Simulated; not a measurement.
# SiS2 (model cell, started as fluorite): phonon inputs changed

Which inputs matter for the phonons of SiS2 (model cell, started as fluorite), and which break the run?

Main program and level: unnamed code; DFT PBEsol, scalar-relativistic, plane waves, PAW.

The structure was built from a prototype and need not be the compound's stable phase.

### Step 1. Starting point

The structure is cubic, space group Fm-3m (No. 225). Conventional cell: a = 5.840 Å, b = 5.840 Å, c = 5.840 Å, α = 90.00°, β = 90.00°, γ = 90.00°. Nearest to Si lie 8 S at 2.53 Å. Nearest to S lie 4 Si at 2.53 Å. Farther neighbours and most contacts between anions are not listed.

Coordinates:

```cif
data_structure
_symmetry_space_group_name_H-M 'P 1'
_symmetry_Int_Tables_number 1
_cell_length_a 4.1296
_cell_length_b 4.1296
_cell_length_c 4.1296
_cell_angle_alpha 60.000
_cell_angle_beta 60.000
_cell_angle_gamma 60.000
_cell_volume 49.80
loop_
_atom_site_label
_atom_site_type_symbol
_atom_site_fract_x
_atom_site_fract_y
_atom_site_fract_z
_atom_site_occupancy
Si1 Si 0.00000 0.00000 0.00000 1
S2 S 0.25000 0.25000 0.25000 1
S3 S 0.75000 0.75000 0.75000 1
```

### Step 2. Linear response at the zone centre

The cell comes from relaxations at this level that are not shown. The zone centre comes first: it holds the modes that light can see, as far as symmetry allows. No field response is asked, since the mesh shows no gap.

Contents of input.yaml:

```yaml
crystal:
  lattice:
    - [0.0, 2.9201004363, 2.9201004363]
    - [2.9201004363, 0.0, 2.9201004363]
    - [2.9201004363, 2.9201004363, 0.0]
  atoms:
    - { symbol: Si, position: [0.0, 0.0, 0.0] }
    - { symbol: S, position: [0.25, 0.25, 0.25] }
    - { symbol: S, position: [0.75, 0.75, 0.75] }
kpoints:
  mp_grid: { grid: [12, 12, 12] }
hamiltonian:
  xc: pbesol
scf:
  occupations: { method: methfessel_paxton, width: 0.15 }
output:
  eigenvalues: true
phonons:
  method: dfpt
```

On the command line:

```console
dft run input.yaml --threads 4 --pin off --max-ram 7168MiB --backend cpu --events-out ev --progress --plain --runs-dir out
```

Numbers of over 12 decimals in the logs are rounded to 6 here.

Output:

```text
zone centre: on kpoints.mp_grid the ground state, and the responses unless they are solved on pairs of k-points, stand on 163 of the mesh's 1728 k-points, reduced under 8 symmetry operations, with k and −k counted as one. Each operation leaves every solved displacement unchanged or reverses it
Engine: dft, x86_64-unknown-linux-gnu
Pseudopotentials: kind: paw
Pseudopotential: Si, paw, valence charge 4, recommended cutoff 420 eV (normal), Si.paw
Pseudopotential: S, paw, valence charge 6, recommended cutoff 420 eV (normal), S.paw
Functional definition: PBEsol
  exchange = pbesol_x
  correlation = pbesol_c
Crystal: 3 atoms, lattice volume = 49.799 Å³
Basis set: ecut = 420 eV, 941 PW (Γ), exchange–correlation on 60×60×60 points (8 copies of the dense FFT grid, shifted against one another)
Bands: 12, of which v1, the nominal top of the filled ones, is band 8 counted from 1 (7 counted from 0)
Symmetry: 48 space group operations
k-points: 163 of 1728 (irreducible under 8 space group operations, time reversal used)
Non-local potential: Si, projectors of the file, l = 0: 2, l = 1: 2, l = 2: 2
Non-local potential: S, projectors of the file, l = 0: 2, l = 1: 2, l = 2: 2
PAW form: soft (Blöchl's): semilocal exchange-correlation on the pseudo side does not see the compensation charge
PAW frozen core: Si, regenerated for the run's functional, and the local potential with it (the file was generated under x = pbe(κ = 0.804, μ = 0.219515), c = pbe(β = 0.066725))
PAW frozen core: S, regenerated for the run's functional, and the local potential with it (the file was generated under x = pbe(κ = 0.804, μ = 0.219515), c = pbe(β = 0.066725))
PAW one-centre angular grid: Si, 110 points (default); XC on 64 Gauss nodes
PAW one-centre angular grid: S, 110 points (default); XC on 64 Gauss nodes
Initial density: superposition of atomic densities (neutral atoms: chi_scale 0, normalization atom), corrected by the library's trained network
Initial wavefunctions: pseudopotential atomic-orbital guess
Functional: x = pbesol(κ = 0.804, μ = 0.123457), c = pbesol(β = 0.046)
SCF iter   1: F=—  HF=-2390.432754 eV  |F-HF|=—  |Δ(HF+E_count)|=         —  Δρ=5.95e-3  dr2=2.30e-2  ethr=1.77e-3  ⟨swp⟩=5.4  Hψ=12859  notcnv=0
preconditioner: auto → Kerker (q_TF=auto, 2.258 Å⁻¹)  [metal: Δε(μ)=0.012 eV  Ē_g=9.721 eV  σ=0.150 eV  W_gap=0.07  n_scr=14 (ndim 8)  ℏωp=21.0 eV  f_vac=0.002  D(μ)=2.00/eV (n_scr^D=14)]
SCF iter   2: F=—  HF=-2390.428013 eV  |F-HF|=—  |Δ(HF+E_count)|=   4.74e-3  S|Δr|=    0.00e0  Δρ=3.59e-3  dr2=9.20e-3  ethr=1.44e-4  ⟨swp⟩=1.1  Hψ=3269  notcnv=0
SCF iter   3: F=—  HF=-2390.425716 eV  |F-HF|=—  |Δ(HF+E_count)|=   2.30e-3  S|Δr|=    0.00e0  Δρ=6.09e-4  dr2=2.86e-4  ethr=5.75e-5  ⟨swp⟩=2.7  Hψ=3305  notcnv=0
SCF iter   4: F=—  HF=-2390.425804 eV  |F-HF|=—  |Δ(HF+E_count)|=   8.71e-5  S|Δr|=    0.00e0  Δρ=2.33e-4  dr2=5.21e-5  ethr=1.79e-6  ⟨swp⟩=2.5  Hψ=2959  notcnv=0
SCF iter   5: F=—  HF=-2390.425821 eV  |F-HF|=—  |Δ(HF+E_count)|=   1.70e-5  S|Δr|=    0.00e0  Δρ=5.75e-5  dr2=1.47e-6  ethr=3.25e-7  ⟨swp⟩=2.6  Hψ=3239  notcnv=0
SCF iter   6: F=—  HF=-2390.425825 eV  |F-HF|=—  |Δ(HF+E_count)|=   4.32e-6  S|Δr|=    0.00e0  Δρ=9.59e-6  dr2=4.38e-8  ethr=9.19e-9  ⟨swp⟩=2.2  Hψ=3175  notcnv=0
SCF iter   7: F=—  HF=-2390.425825 eV  |F-HF|=—  |Δ(HF+E_count)|=   9.51e-8  S|Δr|=    0.00e0  Δρ=1.07e-6  dr2=5.71e-10  ethr=2.74e-10  ⟨swp⟩=2.1  Hψ=3266  notcnv=0
SCF iter   8: F=-2390.425825 eV  HF=-2390.425825 eV  |F-HF|=1.82e-12  |Δ(HF+E_count)|=   1.14e-9  S|Δr|=    0.00e0  Δρ=9.35e-8  dr2=5.60e-12  ethr=1.00e-12  ⟨swp⟩=4.8  Hψ=10340  notcnv=0
SCF 1 converged in 8 iterations: F = -2390.425825 eV  dr2 = 5.60e-12
  greatest PAW one-centre occupation: 0.876 electrons in one spin orbital (limit 2), on the S atom at site 2 (counted from 0), in its partial waves of l = 0
DFPT response loops at Γ: preconditioner auto → Kerker (q_TF=auto, 2.258 Å⁻¹) (partly filled bands, converged f_vac=0.000); β = 1.00, the filter's whole step (`scf.mixing.beta` (0.50) is not read by the response loops under this deck's `scf.mixing.preconditioner`; to damp them name `kerker` or `kerker_dos`, under which they read `scf.mixing.beta`, and type it under 1.00, their step now; both keys bind the ground state too); Broyden in place of MSR1
SCF converged after 8 iterations
Stability not checked: this state was not tested for a lower state beside it, because cold or Methfessel-Paxton smearing, or corrected tetrahedra, fill the levels in a way that the test cannot read (fill_not_monotonic; see scf.lower_state_search)
Free energy (F): -2390.425825 eV
Harris-Foulkes:  -2390.425825 eV  (|F-HF|=1.82e-12)
Internal energy: -2390.425123 eV  (E = F + TS)
E sigma→0 (E₀):  -2390.425650 eV
Entropy (-TS):   -0.000702 eV (-0.234 meV/atom)
Fermi energy:    8.569182 eV
--- Per-component energies (eV) ---
  E_band       = 33.848360
  E_kinetic    = 254.139288
  E_local      = -180.288533  (includes V_loc(G=0)·N_el)
  E_nonlocal   = 82.621328
  E_hartree    = 55.654192
  E_xc         = -247.436935
  E_vxc        = -222.300478  (∫ρ·V_xc dr)
  E_paw        = -1666.237946  (= ΣΔE_a)
  E_vpaw       = -11.631655  (= ΣTr[D̂ρ^β])
  E_aug_tail   = 0.000010  (compensation charges beyond the density's cutoff)
  E_ewald      = -689.031986
  E_core_change = 0.155459  (= ΣΔE_core)
  E_smearing   = -0.000702  (= −TS)
  E_closure    = 0.000000  (closes the sum)
  Σ components = -2390.425825   (vs F -2390.425825, Δ=0.00e0)
--- Band table (eV; the first three rows and the last of 163) ---
  k-point 0: bands = [... 4 lower, 4.1302, 6.2931, 6.2931, 6.2931, 6.4135, 10.1726, 10.1726, 10.1726]
  k-point 1: bands = [... 4 lower, 4.0982, 5.4093, 6.2471, 6.2471, 7.6639, 10.1880, 10.1880, 10.2115]
  k-point 2: bands = [... 4 lower, 4.0255, 5.0988, 6.0838, 6.0838, 8.9090, 10.3675, 10.3675, 10.5676]
  k-point 162: bands = [... 4 lower, 4.7236, 4.7236, 8.5382, 8.9478, 9.4514, 11.0321, 13.9885, 13.9885]
--- Phonons (Γ-DFPT): 2 representative perturbations + reference, on 163 of 1728 k-points (Σ response iterations 6) ---
  k mesh reduced under 8 symmetry operations, with k and −k counted as one. Each operation leaves every solved displacement unchanged or reverses it
  ASR residual: 2.727e-5 → 0.000e0 eV/Å²; symmetrization residual: 1.073e-6 eV/Å²
  ASR residual per site (eV/Å²): 1.51e-5 2.73e-5 2.73e-5
  Γ frequencies (cm⁻¹): 0.00 0.00 0.00 100.52 100.52 100.52 216.49 216.49 216.49
  non-analytic LO–TO correction: not included (Born effective charges unavailable; polar crystals: no LO–TO splitting at Γ)
```

The job ended after 2.9 s (4 threads of AMD EPYC 9R45, shared host; peak memory 0.68 GiB).

Reading the cycles: dr2 is the Hartree energy of the density residual (eV), the measure of convergence; HF is the Harris–Foulkes estimate of the energy, which meets the free energy F at convergence.

Numbers from this step:

```
volume per atom                                         : 16.60 Å³
gap on the k-mesh                                       : 0 eV
sum-rule residual before enforcement                    : 2.73e-5 eV/Å²
point group                                             : m-3m
highest optical mode at the zone centre (no LO-TO term) : 216.5 cm⁻¹
lowest optical zone-centre mode                         : 100.5 cm⁻¹
```

Patterns of degenerate modes are one choice out of their space. The modes at Γ (shares of kinetic energy by element, %):

```
mode  frequency (cm⁻¹)  symmetry  Si %  S %
   1               0.0  acoustic    30   70
   2               0.0  acoustic    30   70
   3               0.0  acoustic    30   70
   4             100.5       T1u    70   30
   5             100.5       T1u    70   30
   6             100.5       T1u    70   30
   7             216.5       T2g     0  100
   8             216.5       T2g     0  100
   9             216.5       T2g     0  100
```

Displacements in mode 6 (100.5 cm⁻¹), the largest set to 1:
```
Si1  0.00  0.00  1.00
S2   0.00  0.00 -0.44
S3   0.00  0.00 -0.44
```

Displacements in mode 8 (216.5 cm⁻¹), the largest set to 1:
```
Si1  0.00  0.00  0.00
S2  -0.10  1.00 -0.63
S3   0.10 -1.00  0.63
```

Before it was imposed, the acoustic sum rule was missed by 2.7e-5 eV/Å². Small misses are needed for a sound result but don't prove that mesh and cutoff are converged. The lowest optical mode is real, 101 cm⁻¹.

### Step 3. The dispersion

Stability and thermal properties need the whole zone. Linear response on a 4×4×4 q mesh gives force constants as far as a supercell of that size would.

Edit input.yaml of step 2 so:

```diff
@@ -19 +19,8 @@
   method: dfpt
+  qmesh: [4, 4, 4]
+  temperatures: { t_max: 1000, t_step: 50 }
+  qpath:
+    path:
+      - [[0.0, 0.0, 0.0], [0.5, 0.0, 0.5], [0.625, 0.25, 0.625]]
+      - [[0.375, 0.375, 0.75], [0.0, 0.0, 0.0], [0.5, 0.5, 0.5], [0.5, 0.25, 0.75], [0.5, 0.0, 0.5]]
+    npoints: 10
```

Output:

```text
Warning: phonons: the dynamical matrix that this run interpolates holds no multipole term above the dipole-dipole one, and a site of this crystal is no centre of inversion, so its interpolated transverse optical and acoustic branches and sound speeds can stay off near Gamma, and the density of states and the thermodynamics with them. What a run solves at a wave vector of phonons.qpoints, Gamma apart, where the deck admits one, is free of this, and under fd what a larger phonons.supercell samples
[...]
Crystal: 3 atoms, lattice volume = 49.799 Å³
Basis set: ecut = 420 eV, 941 PW (Γ), exchange–correlation on 60×60×60 points (8 copies of the dense FFT grid, shifted against one another)
Bands: 12, of which v1, the nominal top of the filled ones, is band 8 counted from 1 (7 counted from 0)
Symmetry: 48 space group operations
k-points: 72 of 1728
[...]
SCF iter   1: F=—  HF=-2390.432629 eV  |F-HF|=—  |Δ(HF+E_count)|=         —  Δρ=5.95e-3  dr2=2.30e-2  ethr=1.77e-3  ⟨swp⟩=5.4  Hψ=5661  notcnv=0
[...]
SCF iter   8: F=-2390.425825 eV  HF=-2390.425825 eV  |F-HF|=4.55e-13  |Δ(HF+E_count)|=   1.16e-9  S|Δr|=    0.00e0  Δρ=9.07e-8  dr2=5.12e-12  ethr=1.00e-12  ⟨swp⟩=4.8  Hψ=4541  notcnv=0
SCF 1 converged in 8 iterations: F = -2390.425825 eV  dr2 = 5.12e-12
[...]
iter 1 solved again at ethr=2.64e-7 eV; its pass at ethr=3.10e-3 eV (dr2=4.23e-5 eV) is discarded
SCF iter   1: F=—  HF=-2390.425824 eV  |F-HF|=—  |Δ(HF+E_count)|=         —  Δρ=3.02e-7  dr2=3.36e-11  ethr=2.64e-7  ⟨swp⟩=3.1  Hψ=8292  notcnv=0
eigensolver tolerance schedule: the retry pair's looser diagonalisation over-reported the residual by 1255924.23 of it (diagonalisation noise at an unbounded share of the residual, at the tolerance the schedule requests for it); recorded, not acted on — ethr = c·dr2/N_el stays at c = 1.0e-1
[...]
SCF iter   2: F=—  HF=-2390.425825 eV  |F-HF|=—  |Δ(HF+E_count)|=   1.43e-6  S|Δr|=    0.00e0  Δρ=1.57e-7  dr2=1.08e-11  ethr=1.00e-12  ⟨swp⟩=3.4  Hψ=2102  notcnv=0
SCF iter   3: F=-2390.425825 eV  HF=-2390.425825 eV  |F-HF|=2.73e-12  |Δ(HF+E_count)|=  2.73e-12  S|Δr|=    0.00e0  Δρ=1.13e-7  dr2=5.96e-12  ethr=1.00e-12  ⟨swp⟩=3.2  Hψ=2446  notcnv=0
SCF 2 converged in 3 iterations: F = -2390.425825 eV  dr2 = 5.96e-12
phonons: the bands overlap, so this run is a metal and interpolates without the dipole-dipole term. If the crystal is really an insulator or semiconductor, its LO-TO splitting is missing
NSCF: frozen V_eff on 72 k-points
[...]
DFPT response loops at q = (0, 0, 0) (fractional): preconditioner auto → Kerker (q_TF=auto, 2.258 Å⁻¹) (partly filled bands, converged f_vac=0.000); β = 1.00, the filter's whole step (`scf.mixing.beta` (0.50) is not read by the response loops under this deck's `scf.mixing.preconditioner`; to damp them name `kerker` or `kerker_dos`, under which they read `scf.mixing.beta`, and type it under 1.00, their step now; both keys bind the ground state too); Broyden in place of MSR1
[...]
SCF converged after 8 iterations
[...]
Free energy (F): -2390.425825 eV
[...]
Internal energy: -2390.425123 eV  (E = F + TS)
E sigma→0 (E₀):  -2390.425650 eV
Entropy (-TS):   -0.000702 eV (-0.234 meV/atom)
Fermi energy:    8.569182 eV
[...]
--- Band table (eV; the first three rows and the last of 72) ---
  k-point 0: bands = [... 4 lower, 4.1302, 6.2931, 6.2931, 6.2931, 6.4135, 10.1726, 10.1726, 10.1726]
  k-point 1: bands = [... 4 lower, 4.0982, 5.4093, 6.2471, 6.2471, 7.6639, 10.1880, 10.1880, 10.2115]
  k-point 2: bands = [... 4 lower, 4.0255, 5.0988, 6.0838, 6.0838, 8.9090, 10.3675, 10.3675, 10.5676]
  k-point 71: bands = [... 4 lower, 4.7236, 4.7236, 8.5382, 8.9478, 9.4514, 11.0321, 13.9885, 13.9885]
--- Phonons (Γ-DFPT): 2 representative perturbations + reference (Σ response iterations 6) ---
  ASR residual: 2.742e-5 → 0.000e0 eV/Å²; symmetrization residual: 9.976e-7 eV/Å²
  ASR residual per site (eV/Å²): 1.48e-5 2.74e-5 2.74e-5
  Γ frequencies (cm⁻¹): 0.00 0.00 0.00 100.52 100.52 100.52 216.49 216.49 216.49
--- Phonons (arbitrary-q DFPT): 8 irreducible q on the 4×4×4 mesh ---
  q = [0.0000, 0.0000, 0.0000] (star 1, of the zone-centre solve; hermiticity 6.78e-7, symmetrization 1.24e-14): 0.00 0.00 0.00 100.52 100.52 100.52 216.49 216.49 216.49
  q = [0.0000, 0.0000, 0.2500] (star 8, 2 solved perturbations on 936 of 1728 k-point pairs; hermiticity 7.37e-7, symmetrization 1.56e-13): -129.76 -40.28 -40.28 -29.37 44.85 44.85 129.83 163.12 163.12
[...]
q = [0.0000, 0.2500, 0.2500] (star 6, 4 solved perturbations in 1608 linear systems a pass and spin channel, the states on 510 of 1728 k-point pairs; hermiticity 6.50e-7, symmetrization 5.65e-14): -96.31 -96.31 -95.62 11.11 11.11 76.80 111.44 209.39 209.39
[...]
sum rule: each row above includes the acoustic sum rule's correction from the zone centre's row sums; it moved no ω² by more than (0.48 cm⁻¹)²
  mesh force constants: q→R imaginary residual 2.44e-17; ASR residual 2.742e-5 → 0.000e0 eV/Å²; symmetrization residual 7.772e-16 eV/Å²
  interpolated dispersion: 62 rows × 9 modes
  density of states and harmonic sums: on the 20×20×20 q-mesh, interpolated from the force constants of a 4×4×4 supercell (no non-analytic term)
  largest difference from the sums on the solved wave vectors: F 1.25e-2 eV, S 1.28e-5 and C_V 2.35e-6 eV/K
  zero-point energy: 0.044620 eV/cell   skipped modes (ω ≤ 0): 915, of them read as no rigid motion or as one in doubt: 912 (3.586e0 modes/cell left out, lowest -370.06 cm⁻¹)   left out of the sums: 3.98e-1 of the cell's modes: C_V's classical limit lies that fraction below 3 k_B per atom; for a crystal, a wire or a layer, F and S can be off by more, and a phonons.interpolated_qmesh denser along its periods is the remedy for the sampling
```

It took 76 s on 4 threads; peak memory 2.4 GiB.

This step gave:

```yaml
sum_rule_residual_before_enforcement: 2.74e-5 eV/Å²
lowest_frequency_on_the_path: -370.1 cm⁻¹
highest_frequency_on_the_path_or_at_a_solved_wavevector: 223.2 cm⁻¹
lowest_mode_on_the_q_mesh_acoustic_modes_at_gamma_apart: -370.1 cm⁻¹
```

Frequencies (cm⁻¹) solved at each irreducible wavevector; negative means imaginary. Frequencies by wavevector, by row:

```
q in reciprocal lattice units  star  mode 1  mode 2  mode 3  mode 4  mode 5  mode 6  mode 7  mode 8  mode 9
                        0 0 0     1       0       0       0   100.5   100.5   100.5   216.5   216.5   216.5
                     0 0 0.25     8  -129.8   -40.3   -40.3   -29.4    44.9    44.9   129.8   163.1   163.1
                     0 0 -0.5     4  -149.8   -12.3   -12.3    89.2    98.5    98.5   162.2   162.2   164.1
                  0 0.25 0.25     6   -96.3   -96.3   -95.6    11.1    11.1    76.8   111.4   209.4   209.4
                  0 0.25 -0.5    24  -261.6  -168.2  -123.8   -44.9    63.1   119.6   167.8   193.2   209.9
                 0 0.25 -0.25    12  -152.2   -99.7   -21.6      25    97.9   117.2     121   146.1   211.4
                  0 -0.5 -0.5     3  -370.1  -141.2  -141.2   -85.2   -85.2   110.3   200.2   200.2   223.2
              0.25 -0.5 -0.25     6  -268.1    -177   -81.1    81.3    81.3   100.1   100.1   189.8   191.6
```

Symmetry leaves 8 wavevectors to solve. The lowest mode among them, the acoustic zeros apart, lies at q = (0, -0.5, -0.5) and is imaginary, 370.1i cm⁻¹, so the energy falls along it.

### Step 4. Test: a larger cell

The change under test: a larger cell. A larger cell should soften most modes. Against the base run the input also has a 2×2×2 q mesh and a cap on SCF iterations.

Edit input.yaml of step 3 so:

```diff
@@ -2,5 +2,5 @@
   lattice:
-    - [0.0, 2.9201004363, 2.9201004363]
-    - [2.9201004363, 0.0, 2.9201004363]
-    - [2.9201004363, 2.9201004363, 0.0]
+    - [0.0, 3.0953064625, 3.0953064625]
+    - [3.0953064625, 0.0, 3.0953064625]
+    - [3.0953064625, 3.0953064625, 0.0]
   atoms:
@@ -15,2 +15,3 @@
   occupations: { method: methfessel_paxton, width: 0.15 }
+  max_iter: 90
 output:
@@ -19,3 +20,3 @@
   method: dfpt
-  qmesh: [4, 4, 4]
+  qmesh: [2, 2, 2]
   temperatures: { t_max: 1000, t_step: 50 }
```

Output:

```text
[...]
Crystal: 3 atoms, lattice volume = 59.312 Å³
Basis set: ecut = 420 eV, 1211 PW (Γ), exchange–correlation on 60×60×60 points (8 copies of the dense FFT grid, shifted against one another)
Bands: 12, of which v1, the nominal top of the filled ones, is band 8 counted from 1 (7 counted from 0)
Symmetry: 48 space group operations
k-points: 72 of 1728
[...]
SCF iter   1: F=—  HF=-2390.084973 eV  |F-HF|=—  |Δ(HF+E_count)|=         —  Δρ=4.78e-3  dr2=1.72e-2  ethr=1.77e-3  ⟨swp⟩=6.0  Hψ=5701  notcnv=0
[...]
SCF iter   8: F=-2390.081303 eV  HF=-2390.081303 eV  |F-HF|=6.37e-12  |Δ(HF+E_count)|=  8.54e-10  S|Δr|=    0.00e0  Δρ=5.31e-8  dr2=1.15e-12  ethr=1.00e-12  ⟨swp⟩=6.2  Hψ=3960  notcnv=0
SCF 1 converged in 8 iterations: F = -2390.081303 eV  dr2 = 1.15e-12
[...]
SCF iter   4: F=-2390.081303 eV  HF=-2390.081303 eV  |F-HF|=5.46e-12  |Δ(HF+E_count)|=  1.27e-11  S|Δr|=    0.00e0  Δρ=1.02e-7  dr2=8.76e-12  ethr=1.00e-12  ⟨swp⟩=2.0  Hψ=2178  notcnv=0
SCF 2 converged in 4 iterations: F = -2390.081303 eV  dr2 = 8.76e-12
[...]
SCF converged after 8 iterations
[...]
Free energy (F): -2390.081303 eV
[...]
Internal energy: -2390.079279 eV  (E = F + TS)
E sigma→0 (E₀):  -2390.080797 eV
Entropy (-TS):   -0.002024 eV (-0.675 meV/atom)
Fermi energy:    6.125793 eV
[...]
--- Band table (eV; the first three rows and the last of 72) ---
  k-point 0: bands = [... 4 lower, 2.6217, 2.9249, 4.3707, 4.3707, 4.3707, 8.0032, 8.0032, 8.0032]
  k-point 1: bands = [... 4 lower, 2.5955, 2.7603, 4.3331, 4.3331, 5.0504, 8.0398, 8.0540, 8.0540]
  k-point 2: bands = [... 4 lower, 2.5347, 2.8394, 4.2082, 4.2082, 6.0527, 8.2593, 8.2593, 8.3015]
  k-point 71: bands = [... 4 lower, 2.9498, 2.9498, 5.9501, 6.4448, 6.7892, 9.1277, 10.8027, 10.8027]
[...]
ASR residual: 2.146e-5 → 0.000e0 eV/Å²; symmetrization residual: 9.139e-7 eV/Å²
  ASR residual per site (eV/Å²): 2.15e-5 1.13e-7 1.13e-7
  Γ frequencies (cm⁻¹): -145.66 -145.66 -145.66 0.00 0.00 0.00 126.66 126.66 126.66
--- Phonons (arbitrary-q DFPT): 3 irreducible q on the 2×2×2 mesh ---
[...]
interpolated dispersion: 62 rows × 9 modes
[...]
```

It took 16 s on 4 threads; peak memory 1.1 GiB; 58 s of CPU time.

The run finished. A setting was moved off its sound value on purpose, so it serves as a test and not as the result.

The fault put into the input: a cell 6 % too long on each side.

[end of part 1 of 2]

[Logs are printed without paths, hosts, clocks, repeated set-up lines and the standing remarks that a program may print on its own settings, such as how far it seeks lower states.]

[Hosts, paths, dates, database ids (printed as entryN), source tags and the programs' standing remarks are cut or masked in the printed files.]
